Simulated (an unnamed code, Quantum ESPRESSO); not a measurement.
# honeycomb AlN, 1 layer: biaxial strain by an ASE script, part 2 of 2

Wanted: deformation of the bands of honeycomb AlN, 1 layer, driven from Python.

Quantum ESPRESSO 7.5; plane-wave DFT, PBE, GBRV ultrasoft pseudopotentials; geometry by the unnamed code with PAW datasets.

So far. Step 2 (Geometry from the unnamed code): Little changed from the start: no atom moved by 0.005 Å and no cell edge by 0.1 %.

## (3) The script

Under ESM bc1 levels count from the vacuum, or from the mean of the two vacuum levels where the sheet has a dipole, so band edges at unlike strains can be compared.

Level of this step: plane-wave DFT, PBE, GBRV ultrasoft pseudopotentials (Quantum ESPRESSO 7.5).

run.py

```python
import json
import numpy as np
from ase import Atoms
from ase.calculators.espresso import Espresso, EspressoProfile

profile = EspressoProfile(command='mpirun -n 2 pw.x -nk 2', pseudo_dir='../pseudo')
pseudopotentials = {'Al': 'al_pbe_v1.uspp.F.UPF', 'N': 'n_pbe_v1.2.uspp.F.UPF'}
system = {'ecutwfc': 40, 'ecutrho': 200, 'occupations': 'smearing', 'smearing': 'fd', 'degauss': 0.002}


def calculator(name, kpts, **extra):
    data = dict(control=dict(tprnfor=True, verbosity='high', disk_io='none'),
                system=system | extra,
                electrons=dict(conv_thr=1e-09, mixing_beta=0.4, mixing_mode='plain',
                               electron_maxstep=100))
    return Espresso(profile=profile, directory=name, pseudopotentials=pseudopotentials, kpts=kpts, input_data=data)


def centre(atoms):
    z = atoms.positions[:, 2]
    atoms.positions[:, 2] -= (z.max() + z.min()) / 2  # ESM wants the slab about z = 0
    return atoms

sheet = Atoms(
    ['N', 'Al'],
    scaled_positions=[
        [0.6666666667, 0.3333333333, 0.4999997716],
        [0.3333333333, 0.6666666667, 0.5000002284]],
    cell=[
        [3.127064844960, 0.000000000000, 0.000000000000],
        [-1.563532422480, 2.708117595017, 0.000000000000],
        [0.000000000000, 0.000000000000, 15.000000000000]],
    pbc=True)

rows = []
for strain in [-0.03, -0.015, 0.0, 0.015, 0.03]:
    atoms = sheet.copy()
    atoms.set_cell(sheet.cell.array * [[1 + strain], [1 + strain], [1]], scale_atoms=True)
    atoms = centre(atoms)
    atoms.calc = calculator(f's{strain:+.3f}', (12, 12, 1), assume_isolated='esm', esm_bc='bc1', nbnd=8)
    energy = atoms.get_potential_energy()
    levels = np.array([atoms.calc.get_eigenvalues(kpt=i) for i in range(len(atoms.calc.get_ibz_k_points()))])
    top, bottom = levels[:, 3].max(), levels[:, 4].min()
    direct = (levels[:, 4] - levels[:, 3]).min()
    rows.append([strain, energy, top, bottom, direct])
    print(f'strain {strain:+.3f}: E = {energy:.5f} eV, valence top {top:.3f}, conduction bottom {bottom:.3f}, '
          f'gap {bottom - top:.3f}, least direct gap {direct:.3f} eV')

x, energy, top, bottom, direct = np.array(rows).T
area = np.linalg.norm(np.cross(*sheet.cell[:2]))
stiffness = np.polyfit(x, energy, 2)[0] / area * 16.0218  # C11 + C12, heights clamped
print(f'valence and conduction edges move by {np.polyfit(x, top, 1)[0]:.2f} and {np.polyfit(x, bottom, 1)[0]:.2f} eV per unit biaxial strain')
print(f'C11 + C12 with clamped heights: {stiffness:.1f} N/m')
json.dump(dict(rows=rows, stiffness=stiffness), open('result.json', 'w'))
```

On the command line:

```sh
$ OMP_NUM_THREADS=1 python run.py
```

Log:

```text
strain -0.030: E = -366.91495 eV, valence top -5.332, conduction bottom -2.186, gap 3.147, least direct gap 3.730 eV
strain -0.015: E = -367.00110 eV, valence top -5.325, conduction bottom -2.288, gap 3.037, least direct gap 3.682 eV
strain +0.000: E = -367.03029 eV, valence top -5.316, conduction bottom -2.405, gap 2.911, least direct gap 3.612 eV
strain +0.015: E = -367.00948 eV, valence top -5.307, conduction bottom -2.539, gap 2.768, least direct gap 3.519 eV
strain +0.030: E = -366.94487 eV, valence top -5.297, conduction bottom -2.690, gap 2.608, least direct gap 3.405 eV
valence and conduction edges move by 0.58 and -8.40 eV per unit biaxial strain
C11 + C12 with clamped heights: 211.1 N/m
```

The input that ASE wrote for the first run, and its log:

```
&CONTROL
   verbosity        = 'high'
   tprnfor          = .true.
   disk_io          = 'none'
   pseudo_dir       = '../pseudo'
/
&SYSTEM
   nbnd             = 8
   ecutwfc          = 40
   ecutrho          = 200
   occupations      = 'smearing'
   degauss          = 0.002
   smearing         = 'fd'
   assume_isolated  = 'esm'
   esm_bc           = 'bc1'
   ntyp             = 2
   nat              = 2
   ibrav            = 0
/
&ELECTRONS
   electron_maxstep = 100
   conv_thr         = 1e-09
   mixing_mode      = 'plain'
   mixing_beta      = 0.4
/
&IONS
/
&CELL
/
&FCP
/
&RISM
/
ATOMIC_SPECIES
N 14.007 n_pbe_v1.2.uspp.F.UPF
Al 26.9815385 al_pbe_v1.uspp.F.UPF

K_POINTS automatic
12 12 1  0 0 0

CELL_PARAMETERS angstrom
3.03325289961120 0.00000000000000 0.00000000000000
-1.51662644980560 2.62687406716649 0.00000000000000
0.00000000000000 0.00000000000000 15.00000000000000

ATOMIC_POSITIONS angstrom
N 1.5166264500 0.8756246890 -0.0000034260  
Al -0.0000000002 1.7512493782 0.0000034260
```

```text
Program PWSCF v.7.5 starts
[citation notice left out]

     Parallel version (MPI & OpenMP), running on       2 processor cores
     Number of MPI processes:                 2
     Threads/MPI process:                     1

     MPI processes distributed on     1 nodes
[... 1 line left out ...]

Warning: card &CELL ignored
Warning: card &FCP ignored
Warning: card &RISM ignored

     Current dimensions of program PWSCF are:
     Max number of different atomic species (ntypx) = 10
     Max number of k-points (npk) =  40000
     Max angular momentum in pseudopotentials (lmaxx) =  4
     Message from routine setup:
     using ibrav=0 with symmetry is DISCOURAGED, use correct ibrav instead

     K-points division:     npool     =       2
     Subspace diagonalization in iterative solution of the eigenvalue problem:
     a serial algorithm will be used

     G-vector sticks info
     --------------------
     sticks:   dense  smooth     PW     G-vecs:    dense   smooth      PW
     Sum         451     361    121                38473    27631    4827

     Using Slab Decomposition

     bravais-lattice index     =            0
     lattice parameter (alat)  =       5.7320  a.u.
     unit-cell volume          =     806.5582 (a.u.)^3
     number of atoms/cell      =            2
     number of atomic types    =            2
     number of electrons       =         8.00
     number of Kohn-Sham states=            8
     kinetic-energy cutoff     =      40.0000  Ry
     charge density cutoff     =     200.0000  Ry
     scf convergence threshold =      1.0E-09
     mixing beta               =       0.4000
     number of iterations used =            8  plain     mixing
     Exchange-correlation= SLA  PW   PBE  PBE
                           (   1   4   3   4   0   0   0)

     Effective Screening Medium Method
     =================================
     Boundary Conditions: Vacuum-Slab-Vacuum
     total charge in unit cell        =   0.0000
     grid points for fit at edges     =        4

[... 10 lines left out ...]
     PseudoPot. # 1 for N  read from file:
     ../pseudo/n_pbe_v1.2.uspp.F.UPF
     Pseudo is Ultrasoft + core correction, Zval =  5.0
     Generated by new atomic code, or converted to UPF format
     Using radial grid of  729 points,  4 beta functions with:
                l(1) =   0
                l(2) =   0
                l(3) =   1
                l(4) =   1
     Q(r) pseudized with  8 coefficients,  rinner =    0.900   0.900   0.900

     PseudoPot. # 2 for Al read from file:
     ../pseudo/al_pbe_v1.uspp.F.UPF
     Pseudo is Ultrasoft + core correction, Zval =  3.0
     Generated by new atomic code, or converted to UPF format
     Using radial grid of  893 points,  3 beta functions with:
                l(1) =   0
                l(2) =   1
                l(3) =   2
     Q(r) pseudized with  8 coefficients,  rinner =    0.900   0.900   0.900
[... 558 lines left out ...]
[... 1 line left out ...]
------------------
[... 1 line left out ...]

     negative rho (up, down):  2.473E-04 0.000E+00

[... 1 line left out ...]

     total energy              =     -26.96775363 Ry
     estimated scf accuracy    <          6.6E-09 Ry

     iteration # 25     ecut=    40.00 Ry     beta= 0.40
[... 1 line left out ...]

[... 1 line left out ...]
------------------
[... 1 line left out ...]

     negative rho (up, down):  2.471E-04 0.000E+00

[... 1 line left out ...]

     End of self-consistent calculation

          k = 0.0000 0.0000 0.0000 (  3405 PWs)   bands (ev):

   -19.2841  -7.7975  -5.9160  -5.9160  -2.1856  -0.3880  -0.1570   1.7199

     occupation numbers
     1.0000   1.0000   1.0000   1.0000   0.0000   0.0000   0.0000   0.0000

[... 72 lines left out ...]

     the Fermi energy is    -4.3168 ev

!    total energy              =     -26.96775364 Ry
     estimated scf accuracy    <          9.1E-10 Ry
     smearing contrib. (-TS)   =       0.00000000 Ry
     internal energy E=F+TS    =     -26.96775364 Ry

     The total energy is F=E-TS. E is the sum of the following terms:
     one-electron contribution =      28.73072820 Ry
     hartree contribution      =     -12.75814459 Ry
     xc contribution           =      -9.87641696 Ry
     ewald contribution        =     -33.06392028 Ry

     convergence has been achieved in  25 iterations

     negative rho (up, down):  2.471E-04 0.000E+00

     Forces acting on atoms (cartesian axes, Ry/au):

     atom    1 type  1   force =     0.00000000    0.00000000    0.00000000
     atom    2 type  2   force =     0.00000000    0.00000000    0.00000000
     The non-local contrib.  to forces
     atom    1 type  1   force =     0.00000000    0.00000000    0.00000000
     atom    2 type  2   force =    -0.00000000   -0.00000000    0.00000000
     The ionic contribution  to forces
     atom    1 type  1   force =    -0.00000000    0.00000000   -0.00004775
     atom    2 type  2   force =     0.00000000   -0.00000000    0.00004775
     The local contribution  to forces
     atom    1 type  1   force =    -0.00000001    0.00000000    0.00017681
     atom    2 type  2   force =    -0.00000000    0.00000000   -0.00003845
     The core correction contribution to forces
     atom    1 type  1   force =     0.00000000   -0.00000000    0.00000006
     atom    2 type  2   force =    -0.00000000    0.00000000    0.00000018
     The Hubbard contrib.    to forces
     atom    1 type  1   force =     0.00000000    0.00000000    0.00000000
     atom    2 type  2   force =     0.00000000    0.00000000    0.00000000
     The SCF correction term to forces
     atom    1 type  1   force =    -0.00000000    0.00000000    0.00000000
     atom    2 type  2   force =    -0.00000000    0.00000000    0.00000000

     Total force =     0.000000     Total SCF correction =     0.000000
     Message from routine punch:
     Nothing written, as per user request (disk_io='none')

[... 1 line left out ...]

[... 1 line left out ...]

[... 1 line left out ...]

[... 3 lines left out ...]

[... 1 line left out ...]

[... 2 lines left out ...]

[... 1 line left out ...]

[... 1 line left out ...]

=------------------------------------------------------------------------------=
   JOB DONE.
=------------------------------------------------------------------------------=
```

Numbers from this step:

| Property | Result |
| --- | --- |
| biaxial stiffness | 211.1 N/m |

Band edge from the vacuum level against biaxial strain:

| biaxial strain (%) | valence top (eV) | conduction bottom (eV) |
| --- | --- | --- |
| -3.00 | -5.33 | -2.19 |
| -1.50 | -5.32 | -2.29 |
| 0.00 | -5.32 | -2.41 |
| 1.50 | -5.31 | -2.54 |
| 3.00 | -5.30 | -2.69 |

The gap by biaxial strain:

| biaxial strain (%) | on the mesh (eV) | least direct (eV) |
| --- | --- | --- |
| -3.00 | 3.15 | 3.73 |
| -1.50 | 3.04 | 3.68 |
| 0.00 | 2.91 | 3.61 |
| 1.50 | 2.77 | 3.52 |
| 3.00 | 2.61 | 3.41 |

The energy over the lowest by biaxial strain:

| biaxial strain (%) | energy over the lowest (meV) |
| --- | --- |
| -3.00 | 115 |
| -1.50 | 29.2 |
| 0.00 | 0 |
| 1.50 | 20.8 |
| 3.00 | 85.4 |

## (4) Running the series: PBE, PseudoDojo norm-conserving

Level of this step: plane-wave DFT, PBE, PseudoDojo norm-conserving pseudopotentials (Quantum ESPRESSO 7.5).

run.py is the input of step 3 with these lines changed:

```diff
@@ -6,4 +6,4 @@
 profile = EspressoProfile(command='mpirun -n 2 pw.x -nk 2', pseudo_dir='../pseudo')
-pseudopotentials = {'Al': 'al_pbe_v1.uspp.F.UPF', 'N': 'n_pbe_v1.2.uspp.F.UPF'}
-system = {'ecutwfc': 40, 'ecutrho': 200, 'occupations': 'smearing', 'smearing': 'fd', 'degauss': 0.002}
+pseudopotentials = {'Al': 'Al.dojo-sr-pbe-0.4.1-standard.upf', 'N': 'N.dojo-sr-pbe-0.4.1-standard.upf'}
+system = {'ecutwfc': 72, 'ecutrho': 288, 'occupations': 'smearing', 'smearing': 'fd', 'degauss': 0.002}
```

On the command line:

```sh
$ OMP_NUM_THREADS=1 python run.py
```

Log:

```text
strain -0.030: E = -347.00008 eV, valence top -5.337, conduction bottom -2.189, gap 3.148, least direct gap 3.743 eV
strain -0.015: E = -347.08259 eV, valence top -5.328, conduction bottom -2.292, gap 3.036, least direct gap 3.691 eV
strain +0.000: E = -347.10872 eV, valence top -5.319, conduction bottom -2.411, gap 2.908, least direct gap 3.618 eV
strain +0.015: E = -347.08533 eV, valence top -5.308, conduction bottom -2.544, gap 2.764, least direct gap 3.523 eV
strain +0.030: E = -347.01856 eV, valence top -5.298, conduction bottom -2.694, gap 2.604, least direct gap 3.408 eV
valence and conduction edges move by 0.66 and -8.41 eV per unit biaxial strain
C11 + C12 with clamped heights: 209.1 N/m
```

Read from the output:

```
biaxial stiffness : 209.1 N/m
```

Band edge from the vacuum level against biaxial strain:

| biaxial strain (%) | valence top (eV) | conduction bottom (eV) |
| --- | --- | --- |
| -3.00 | -5.34 | -2.19 |
| -1.50 | -5.33 | -2.29 |
| 0.00 | -5.32 | -2.41 |
| 1.50 | -5.31 | -2.54 |
| 3.00 | -5.30 | -2.69 |

Table of gap by biaxial strain:

| biaxial strain (%) | on the mesh (eV) | least direct (eV) |
| --- | --- | --- |
| -3.00 | 3.15 | 3.74 |
| -1.50 | 3.04 | 3.69 |
| 0.00 | 2.91 | 3.62 |
| 1.50 | 2.76 | 3.52 |
| 3.00 | 2.60 | 3.41 |

Energy over the lowest against biaxial strain:

| biaxial strain (%) | energy over the lowest (meV) |
| --- | --- |
| -3.00 | 109 |
| -1.50 | 26.1 |
| 0.00 | 0 |
| 1.50 | 23.4 |
| 3.00 | 90.2 |

## (5) The arithmetic

Under equal strain ε in the plane, E = A (C11 + C12) ε². From the points at ±1.5 %: d²E/dε² = (29.20 + 20.81 − 2 × 0.00) meV / 0.015² = 222 eV, and 222/(2 × 8.468 Å²) × 16.02 = 210 N/m.

## (6) What came out

```yaml
c11_c12_heights_clamped_pbe_gbrv_ultrasoft: 211 N/m
gap_on_the_mesh_at_zero_strain_pbe_gbrv_ultrasoft: 2.91 eV
valence_top_below_the_vacuum_at_zero_strain_pbe_gbrv_ultrasoft: 5.32 eV
shift_of_the_valence_top_per_unit_biaxial_strain_pbe_gbrv_ultrasoft: 0.6 eV
shift_of_the_conduction_bottom_per_unit_biaxial_strain_pbe_gbrv_ultrasoft: -8.4 eV
c11_c12_heights_clamped_pbe_pseudodojo_norm_conserving: 209 N/m
gap_on_the_mesh_at_zero_strain_pbe_pseudodojo_norm_conserving: 2.91 eV
valence_top_below_the_vacuum_at_zero_strain_pbe_pseudodojo_norm_conserving: 5.32 eV
shift_of_the_valence_top_per_unit_biaxial_strain_pbe_pseudodojo_norm_conserving: 0.7 eV
shift_of_the_conduction_bottom_per_unit_biaxial_strain_pbe_pseudodojo_norm_conserving: -8.4 eV
```

What this shows: The sheet's biaxial stiffness comes to 211 N/m and its gap at zero strain to 2.91 eV (PBE, GBRV ultrasoft). From −3 % to +3 % the gap on the mesh goes from 3.15 to 2.61 eV; it is indirect at every strain. Semilocal gaps are too small.

[Logs are printed without paths, hosts, clocks, repeated set-up lines and the standing remarks that a program may print on its own settings, such as how far it seeks lower states.]

[Hosts, paths, dates, database ids (printed as entryN), source tags and the programs' standing remarks are cut or masked in the printed files.]

[Maps of the electrostatic potential energy from the unnamed code leave out the sawtooth potential of an applied field or a dipole correction, so their vacuum need not be flat; planar profiles and work functions include it.]
